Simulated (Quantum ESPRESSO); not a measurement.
# Na2S: valence-band photoemission, part 7 of 10

What would valence photoemission of Na2S look like, and what sets its shape?

Quantum ESPRESSO 7.5; DFT, PBE, plane waves, ultrasoft GBRV pseudopotentials, scalar-relativistic.

So far. Step 5 (The base run: bands): The path shows a direct gap of 2.48 eV (valence top at Γ, conduction bottom at Γ). Step 6 (Other settings: self-consistent run: diagonalization = …): Against step 2 (now other solver), the free energy stays within 0.05 meV an atom and the gap on the k-mesh stays at 2.48 eV. The two runs end at the same energy.

The database entry behind the starting cell differs from later determinations by our own check (about 0.15 % long), so it need not match the best structure at ambient conditions.

**8. Projected DOS and spectra: diagonalization = "rmm-davidson"**

Level of this step: DFT, PBE, plane waves, ultrasoft GBRV pseudopotentials, scalar-relativistic; changed: diagonalization = "rmm-davidson" (Quantum ESPRESSO).

projwfc.x splits the states by atom and shell, which the spectra need, since each shell has its own cross section.

File projwfc.in:

```
&projwfc
  prefix = 'pes'
  outdir = './tmp'
  filpdos = 'pes'
  ngauss = 0
  degauss = 0.00735
  DeltaE = 0.05
  Emin = -25.05
  Emax = 14.95
/
```

Started as:

```bash
$ OMP_NUM_THREADS=1 mpirun -n 4 projwfc.x -nk 4 -in projwfc.in > projwfc.out
```

Log:

```text
[banner, memory and clock lines left out]
Program PROJWFC v.7.5 starts

          URL

     ./tmp/pes.save/

     IMPORTANT: XC functional enforced from input :
     Exchange-correlation= PBE
                           (   1   4   3   4   0   0   0)
     Any further DFT definition will be discarded
     Please, verify this is what you really want

     G-vector sticks info

     Gaussian broadening (read from input): ngauss,degauss=   0    0.007350

     Calling projwave ....

  Problem Sizes
  natomwfc =           14
  nbnd     =           22
  nkstot   =           47
  npwx     =         2085
  nkb      =           44

     Atomic states used for projection
     (read from pseudopotential files):

     state #   1: atom   1 (S  ), wfc  1 (l=0 m= 1)
     state #   2: atom   1 (S  ), wfc  2 (l=1 m= 1)
     state #   3: atom   1 (S  ), wfc  2 (l=1 m= 2)
     state #   4: atom   1 (S  ), wfc  2 (l=1 m= 3)
     state #   5: atom   2 (Na ), wfc  1 (l=0 m= 1)
     state #   6: atom   2 (Na ), wfc  2 (l=1 m= 1)
     state #   7: atom   2 (Na ), wfc  2 (l=1 m= 2)
     state #   8: atom   2 (Na ), wfc  2 (l=1 m= 3)
     state #   9: atom   2 (Na ), wfc  3 (l=0 m= 1)
     state #  10: atom   3 (Na ), wfc  1 (l=0 m= 1)
     state #  11: atom   3 (Na ), wfc  2 (l=1 m= 1)
     state #  12: atom   3 (Na ), wfc  2 (l=1 m= 2)
     state #  13: atom   3 (Na ), wfc  2 (l=1 m= 3)
     state #  14: atom   3 (Na ), wfc  3 (l=0 m= 1)

 k =   0.0000000000  0.0000000000  0.0000000000
==== e(   1) =   -48.44585 eV ====
     psi = 0.487*[#   5]+0.487*[#  10]+0.013*[#   9]+0.013*[#  14]
    |psi|^2 = 1.000
==== e(   2) =   -48.43428 eV ====
     psi = 0.489*[#   5]+0.489*[#  10]+0.011*[#   9]+0.011*[#  14]
    |psi|^2 = 1.000
==== e(   3) =   -20.39521 eV ====
     psi = 0.167*[#   6]+0.167*[#   7]+0.167*[#   8]+0.167*[#  11]+0.167*[#  12]
          +0.167*[#  13]
    |psi|^2 = 1.000
==== e(   4) =   -20.39521 eV ====
     psi = 0.167*[#   6]+0.167*[#   7]+0.167*[#   8]+0.167*[#  11]+0.167*[#  12]
          +0.167*[#  13]
    |psi|^2 = 1.000
==== e(   5) =   -20.39521 eV ====
     psi = 0.167*[#   6]+0.167*[#   7]+0.167*[#   8]+0.167*[#  11]+0.167*[#  12]
          +0.167*[#  13]
    |psi|^2 = 1.000
==== e(   6) =   -20.34223 eV ====
     psi = 0.167*[#   6]+0.167*[#   7]+0.167*[#   8]+0.167*[#  11]+0.167*[#  12]
          +0.167*[#  13]
    |psi|^2 = 1.000
==== e(   7) =   -20.34223 eV ====
     psi = 0.167*[#   6]+0.167*[#   7]+0.167*[#   8]+0.167*[#  11]+0.167*[#  12]
          +0.167*[#  13]
    |psi|^2 = 1.000
==== e(   8) =   -20.34223 eV ====
     psi = 0.167*[#   6]+0.167*[#   7]+0.167*[#   8]+0.167*[#  11]+0.167*[#  12]
          +0.167*[#  13]
    |psi|^2 = 1.000
==== e(   9) =    -8.26969 eV ====
     psi = 0.712*[#   1]+0.141*[#   9]+0.141*[#  14]+0.003*[#   5]+0.003*[#  10]

    |psi|^2 = 0.999
==== e(  10) =     1.86630 eV ====
     psi = 0.329*[#   2]+0.329*[#   3]+0.329*[#   4]
    |psi|^2 = 0.988
==== e(  11) =     1.86630 eV ====
     psi = 0.329*[#   2]+0.329*[#   3]+0.329*[#   4]
    |psi|^2 = 0.988
==== e(  12) =     1.86630 eV ====
     psi = 0.329*[#   2]+0.329*[#   3]+0.329*[#   4]
    |psi|^2 = 0.988
==== e(  13) =     4.34320 eV ====
     psi = 0.345*[#   9]+0.345*[#  14]+0.284*[#   1]+0.010*[#   5]+0.010*[#  10]

    |psi|^2 = 0.994
==== e(  14) =     9.58738 eV ====

    |psi|^2 = 0.000
==== e(  15) =     9.58738 eV ====

    |psi|^2 = 0.000
==== e(  16) =     9.58738 eV ====

    |psi|^2 = 0.000
[...]
psi = 0.001*[#   2]+0.001*[#   3]+0.001*[#   4]
[...]
psi = 0.001*[#   2]+0.001*[#   3]+0.001*[#   4]
[...]
psi = 0.001*[#   2]+0.001*[#   3]+0.001*[#   4]
[...]
psi = 0.476*[#   9]+0.476*[#  14]+0.011*[#   5]+0.011*[#  10]
[...]
k =   0.0707106781  0.0707106781 -0.0707106781
[...]
psi = 0.488*[#   5]+0.488*[#  10]+0.012*[#   9]+0.012*[#  14]
[...]
psi = 0.489*[#   5]+0.489*[#  10]+0.011*[#   9]+0.011*[#  14]
[...]
psi = 0.167*[#   6]+0.167*[#   7]+0.167*[#   8]+0.167*[#  11]+0.167*[#  12]
          +0.167*[#  13]
[...]
psi = 0.167*[#   6]+0.167*[#   7]+0.167*[#   8]+0.167*[#  11]+0.167*[#  12]
          +0.167*[#  13]
[...]
psi = 0.167*[#   6]+0.167*[#   7]+0.167*[#   8]+0.167*[#  11]+0.167*[#  12]
          +0.167*[#  13]
[...]
psi = 0.166*[#   6]+0.166*[#   7]+0.166*[#   8]+0.166*[#  11]+0.166*[#  12]
          +0.166*[#  13]
[...]
psi = 0.167*[#   6]+0.167*[#   7]+0.167*[#   8]+0.167*[#  11]+0.167*[#  12]
          +0.167*[#  13]
[...]
psi = 0.167*[#   6]+0.167*[#   7]+0.167*[#   8]+0.167*[#  11]+0.167*[#  12]
          +0.167*[#  13]
[...]
psi = 0.723*[#   1]+0.135*[#   9]+0.135*[#  14]+0.003*[#   5]+0.003*[#  10]

[...]
psi = 0.300*[#   2]+0.300*[#   3]+0.300*[#   4]+0.031*[#   9]+0.031*[#  14]
          +0.021*[#   1]+0.001*[#   5]+0.001*[#  10]
[...]
psi = 0.329*[#   2]+0.329*[#   3]+0.329*[#   4]
[...]
psi = 0.329*[#   2]+0.329*[#   3]+0.329*[#   4]
[...]
+0.028*[#   4]+0.008*[#   5]+0.008*[#  10]
[...]
+0.001*[#   3]+0.001*[#   4]
[...]
psi = 0.004*[#   9]+0.004*[#  14]+0.001*[#   1]
[...]
psi = 0.001*[#   2]+0.001*[#   3]+0.001*[#   4]
[...]
psi = 0.001*[#   2]+0.001*[#   3]+0.001*[#   4]
[...]
psi = 0.373*[#   9]+0.373*[#  14]+0.009*[#   5]+0.009*[#  10]
[...]
k =   0.1414213562  0.1414213562 -0.1414213562
[...]
psi = 0.490*[#   5]+0.490*[#  10]+0.009*[#   9]+0.009*[#  14]
[...]
psi = 0.490*[#   5]+0.490*[#  10]+0.010*[#   9]+0.010*[#  14]
[...]
+0.166*[#  13]
[...]
+0.167*[#  13]
[...]
+0.167*[#  13]
[...]
+0.166*[#  13]+0.001*[#   9]+0.001*[#  14]
[...]
+0.167*[#  13]
[...]
+0.037*[#   1]+0.003*[#   5]+0.003*[#  10]
[...]
psi = 0.328*[#   2]+0.328*[#   3]+0.328*[#   4]
[...]
psi = 0.328*[#   2]+0.328*[#   3]+0.328*[#   4]
[...]
+0.055*[#   4]+0.005*[#   5]+0.005*[#  10]
[...]
+0.006*[#   5]+0.006*[#  10]
[...]
k =  -0.2828427125 -0.4242640687  0.4242640687
[...]
psi = 0.499*[#   5]+0.499*[#  10]
[...]
psi = 0.498*[#   5]+0.498*[#  10]
[...]
psi = 0.001*[#   9]+0.001*[#  14]
[...]
k =  -0.2121320344 -0.3535533906  0.3535533906
[...]
psi = 0.498*[#   5]+0.498*[#  10]
[...]
+0.001*[#   5]+0.001*[#  10]
[...]
k =  -0.1414213562 -0.2828427125  0.2828427125
[...]
+0.003*[#   5]+0.003*[#  10]
[...]
+0.002*[#   5]+0.002*[#  10]
[...]
k =  -0.0707106781 -0.2121320344  0.2121320344
[...]
+0.006*[#   5]+0.006*[#  10]
[...]
+0.001*[#   5]+0.001*[#  10]
[...]
psi = 0.005*[#   9]+0.005*[#  14]
[...]
k =   0.0000000000 -0.1414213562  0.1414213562
[...]
+0.002*[#   3]+0.002*[#   4]
[...]
psi = 0.002*[#   1]
[...]
psi = 0.010*[#   9]+0.010*[#  14]
[...]
k =   0.2828427125 -0.0000000000  0.0000000000
[...]
psi = 0.002*[#   1]
[...]
psi = 0.498*[#   5]+0.498*[#  10]
[...]
+0.166*[#  13]+0.001*[#   1]+0.001*[#   9]+0.001*[#  14]
[...]
psi = 0.499*[#   5]+0.499*[#  10]
[...]
psi = 0.498*[#   5]+0.498*[#  10]
[...]
+0.001*[#   5]+0.001*[#  10]
[...]
psi = 0.003*[#   9]+0.003*[#  14]
[...]
+0.004*[#   5]+0.004*[#  10]
[...]
+0.006*[#   5]+0.006*[#  10]
[...]
psi = 0.008*[#   9]+0.008*[#  14]
[...]
psi = 0.002*[#   1]
[...]
+0.166*[#  13]+0.001*[#   9]+0.001*[#  14]+0.001*[#   1]
[...]
psi = 0.002*[#   1]
[...]
psi = 0.499*[#   5]+0.499*[#  10]
[...]
psi = 0.001*[#   1]
[...]
+0.166*[#  13]+0.002*[#   1]+0.001*[#   9]+0.001*[#  14]
[...]
+0.166*[#  13]+0.001*[#   2]+0.001*[#   3]+0.001*[#   4]
[...]
+0.166*[#  13]+0.001*[#   2]+0.001*[#   3]+0.001*[#   4]
[...]
+0.166*[#  13]+0.001*[#   2]+0.001*[#   3]+0.001*[#   4]
[...]
+0.166*[#  13]+0.001*[#   2]+0.001*[#   3]+0.001*[#   4]
[...]
+0.166*[#  13]+0.002*[#   1]
[...]
+0.166*[#  13]+0.001*[#   2]+0.001*[#   3]+0.001*[#   4]
[...]
+0.001*[#   5]+0.001*[#  10]
[...]
+0.166*[#  13]+0.002*[#   1]
[...]
+0.166*[#  13]+0.001*[#   2]+0.001*[#   3]+0.001*[#   4]
[...]
+0.166*[#  13]+0.001*[#   2]+0.001*[#   3]+0.001*[#   4]
[...]
psi = 0.993*[#   1]
[...]
+0.002*[#   5]+0.002*[#  10]
[...]
psi = 0.001*[#   1]
[...]
psi = 0.003*[#   1]
[...]
k =   0.2828427125  0.1414213562  0.0000000000
[...]
+0.005*[#   3]+0.005*[#   4]
[...]
psi = 0.009*[#   9]+0.009*[#  14]
[...]
k =   0.3535533906  0.2121320344 -0.0707106781
[...]
psi = 0.495*[#   5]+0.495*[#  10]+0.004*[#   9]+0.004*[#  14]
[...]
psi = 0.492*[#   5]+0.492*[#  10]+0.007*[#   9]+0.007*[#  14]
[...]
k =  -0.2828427125 -0.4242640687  0.5656854249
[...]
psi = 0.498*[#   5]+0.498*[#  10]
[...]
psi = 0.496*[#   5]+0.496*[#  10]+0.003*[#   9]+0.003*[#  14]
[...]
k =  -0.2121320344 -0.3535533906  0.4949747468
[...]
psi = 0.499*[#   5]+0.499*[#  10]
[...]
+0.166*[#  13]+0.001*[#   1]+0.001*[#   9]+0.001*[#  14]
[...]
k =   0.4242640687  0.1414213562 -0.0000000000
[...]
psi = 0.496*[#   5]+0.496*[#  10]+0.003*[#   9]+0.003*[#  14]
[...]
psi = 0.491*[#   5]+0.491*[#  10]+0.009*[#   9]+0.009*[#  14]
[...]
+0.166*[#  13]+0.002*[#   9]+0.002*[#  14]
[...]
+0.029*[#   1]+0.003*[#   5]+0.003*[#  10]
[...]
+0.007*[#   3]+0.007*[#   4]
[...]
psi = 0.001*[#   9]+0.001*[#  14]
[...]
psi = 0.002*[#   2]+0.002*[#   3]+0.002*[#   4]
[...]
k =  -0.2121320344 -0.4949747468  0.6363961031
[...]
psi = 0.494*[#   5]+0.494*[#  10]+0.005*[#   9]+0.005*[#  14]
[...]
+0.166*[#  13]+0.001*[#   9]+0.001*[#  14]
[...]
psi = 0.907*[#   1]+0.044*[#   9]+0.044*[#  14]
[...]
+0.014*[#   1]+0.002*[#   5]+0.002*[#  10]
[...]
psi = 0.324*[#   2]+0.324*[#   3]+0.324*[#   4]
[...]
+0.019*[#   4]+0.003*[#   5]+0.003*[#  10]
[...]
+0.011*[#   1]+0.002*[#   5]+0.002*[#  10]
[...]
psi = 0.001*[#   1]
[...]
k =  -0.1414213562 -0.4242640687  0.5656854249
[...]
psi = 0.497*[#   5]+0.497*[#  10]+0.002*[#   9]+0.002*[#  14]
[...]
+0.166*[#  13]+0.002*[#   1]
[...]
psi = 0.941*[#   1]+0.027*[#   9]+0.027*[#  14]
[...]
psi = 0.324*[#   2]+0.324*[#   3]+0.324*[#   4]
[...]
+0.028*[#   4]+0.002*[#   5]+0.002*[#  10]
[...]
+0.002*[#   1]+0.001*[#   5]+0.001*[#  10]
[...]
+0.002*[#   1]
[...]
psi = 0.001*[#   1]+0.001*[#   9]+0.001*[#  14]
[...]
k =  -0.0707106781 -0.3535533906  0.4949747468
[...]
psi = 0.499*[#   5]+0.499*[#  10]
[...]
psi = 0.497*[#   5]+0.497*[#  10]+0.002*[#   9]+0.002*[#  14]
[...]
psi = 0.166*[#   6]+0.166*[#   7]+0.166*[#   8]+0.166*[#  11]+0.166*[#  12]
          +0.166*[#  13]+0.001*[#   1]
[...]
psi = 0.166*[#   6]+0.166*[#   7]+0.166*[#   8]+0.166*[#  11]+0.166*[#  12]
          +0.166*[#  13]
[...]
==== e(   5) =   -20.37264 eV ====
     psi = 0.166*[#   6]+0.166*[#   7]+0.166*[#   8]+0.166*[#  11]+0.166*[#  12]
          +0.166*[#  13]
    |psi|^2 = 1.000
==== e(   6) =   -20.36926 eV ====
     psi = 0.166*[#   6]+0.166*[#   7]+0.166*[#   8]+0.166*[#  11]+0.166*[#  12]
          +0.166*[#  13]
    |psi|^2 = 1.000
==== e(   7) =   -20.34632 eV ====
     psi = 0.167*[#   6]+0.167*[#   7]+0.167*[#   8]+0.167*[#  11]+0.167*[#  12]
          +0.167*[#  13]
    |psi|^2 = 1.000
==== e(   8) =   -20.33501 eV ====
     psi = 0.167*[#   6]+0.167*[#   7]+0.167*[#   8]+0.167*[#  11]+0.167*[#  12]
          +0.167*[#  13]
    |psi|^2 = 1.000
==== e(   9) =    -7.98727 eV ====
     psi = 0.932*[#   1]+0.031*[#   9]+0.031*[#  14]
    |psi|^2 = 0.997
==== e(  10) =     0.58492 eV ====
     psi = 0.260*[#   2]+0.260*[#   3]+0.260*[#   4]+0.102*[#   9]+0.102*[#  14]
          +0.005*[#   1]
    |psi|^2 = 0.993
==== e(  11) =     1.07712 eV ====
     psi = 0.292*[#   2]+0.292*[#   3]+0.292*[#   4]+0.054*[#   9]+0.054*[#  14]
          +0.003*[#   1]
    |psi|^2 = 0.991
==== e(  12) =     1.58446 eV ====
     psi = 0.325*[#   2]+0.325*[#   3]+0.325*[#   4]
    |psi|^2 = 0.978
==== e(  13) =     7.11111 eV ===
```

It took 1 s on 4 MPI ranks of Arm Neoverse V2, shared host; 3.7 s of CPU time.

The DOS has structure finer than the step of the table below, so its rows give means over 1 eV, whole bins alone (the curve runs from -24.1 to 11.9 eV). Peaks (eV: height): total -22.2: 50.9, -9.9: 8.07, -0.2: 6.88; S 3p -1.3: 3.98, -0.2: 6.71; S 3s -9.9: 7.28; Na 3s -1.3: 1.13, 5.0: 0.898, 6.4: 1.74, 7.3: 1.76; Na 3p* 7.3: 2.67, 8.3: 1.97, 9.5: 2.79, 10.9: 2.03.

* holds the states left over by the projection beside any projected weight of its own. The DOS by E, zero at the valence-band maximum; means over each step; values in states/eV/cell:

```csv
E (eV),total,S 3p,S 3s,Na 3s,Na 3p*,Na 2p
-23,0.0157,2.1e-5,8.6e-6,1.2e-5,0,0.0157
-22,12.0,0.0111,0.00259,0.00794,0,12.0
-21,0,0,0,0,0,0
-20,0,0,0,0,0,0
-19,0,0,0,0,0,0
-18,0,0,0,0,0,0
-17,0,0,0,0,0,0
-16,0,0,0,0,0,0
-15,0,0,0,0,0,0
-14,0,0,0,0,0,0
-13,0,0,0,0,0,0
-12,0,0,0,0,0,0
-11,0,0,0,0,0,0
-10,2.00,2.3e-4,1.78,0.212,0.00974,0
-9,9.5e-5,0,9.1e-5,3.0e-6,0,0
-8,0,0,0,0,0,0
-7,0,0,0,0,0,0
-6,0,0,0,0,0,0
-5,0,0,0,0,0,0
-4,0,0,0,0,0,0
-3,0,0,0,0,0,0
-2,0.174,0.128,7.5e-4,0.0447,0.00112,0
-1,2.92,2.40,0.0284,0.459,0.0350,0
0,2.90,2.82,0.00244,0.0282,0.0574,0
1,0,0,0,0,0,0
2,0.00121,0,3.4e-4,8.6e-4,7.5e-6,0
3,0.0981,0.0140,0.0215,0.0613,0.00131,0
4,0.644,0.0802,0.0538,0.250,0.260,0
5,1.24,0.120,0.0637,0.504,0.556,0
6,1.29,0.0835,0.0221,0.765,0.420,0
7,2.45,0.152,0.0119,1.05,1.23,0
8,2.15,0.0790,0.00347,0.250,1.82,0
9,1.38,0.0178,5.9e-4,0.0256,1.33,0
10,1.45,0.00968,7.7e-4,0.0186,1.42,0
11,1.73,0.00841,0.00197,0.0245,1.69,0
```

Maxima picked by a test of local sharpness, so broad peaks and shoulders can be missing; peaks within 0.45 eV of a curve's cut are left out. Valence peaks, by row:

```
photon energy (eV)  binding energy (eV)  height (% of the maximum within 13 eV)  main shell  its share (%)
              21.2                1.266                                   46.04        S 3p          97.56
              21.2               0.2663                                     100        S 3p          99.79
              40.8                22.22                                   620.4       Na 2p          99.96
              40.8                9.866                                   56.09        S 3s          94.86
              40.8                1.266                                   50.61        S 3p          87.38
              40.8               0.2663                                     100        S 3p          98.24
                60                22.22                                     858       Na 2p          99.98
                60                9.866                                   37.61        S 3s          92.97
                60                1.266                                   47.94        S 3p          92.71
                60               0.2663                                     100        S 3p          98.74
              1487                22.22                                     156       Na 2p          99.84
              1487                9.866                                     100        S 3s          98.64
              1487                1.266                                   40.47        S 3p          86.06
              1487               0.2663                                   78.36        S 3p          98.73
              5950                22.22                                   29.22       Na 2p          99.37
              5950                9.866                                     100        S 3s          99.21
              5950                1.266                                   14.36        S 3p          67.55
              5950               0.3163                                   22.38        S 3p          96.02
```

Spectra as before, but with a recipe of its own (widths, and in some runs the light), which changes peak heights and what is resolved: Gaussian 0.35 eV, Lorentzian 0.05 eV plus 0.05 times the binding energy, unpolarised light, analyser at 60°, Fermi edge at 20 K; some photon energies differ too.

The gap from the DOS mesh moves by 0.00 eV at most against the base run, so this change doesn't matter for them.

(Continued in part 8 of 10.)

[Logs are printed without paths, hosts, clocks, repeated set-up lines and the standing remarks that a program may print on its own settings, such as how far it seeks lower states.]

[Hosts, paths, dates, database ids (printed as entryN), source tags and the programs' standing remarks are cut or masked in the printed files.]

[Maps of the electrostatic potential energy from the unnamed code leave out the sawtooth potential of an applied field or a dipole correction, so their vacuum need not be flat; work functions include it.]

[Peak lists hold at most the 14 tallest peaks of each spectrum; further lines can be left out.]
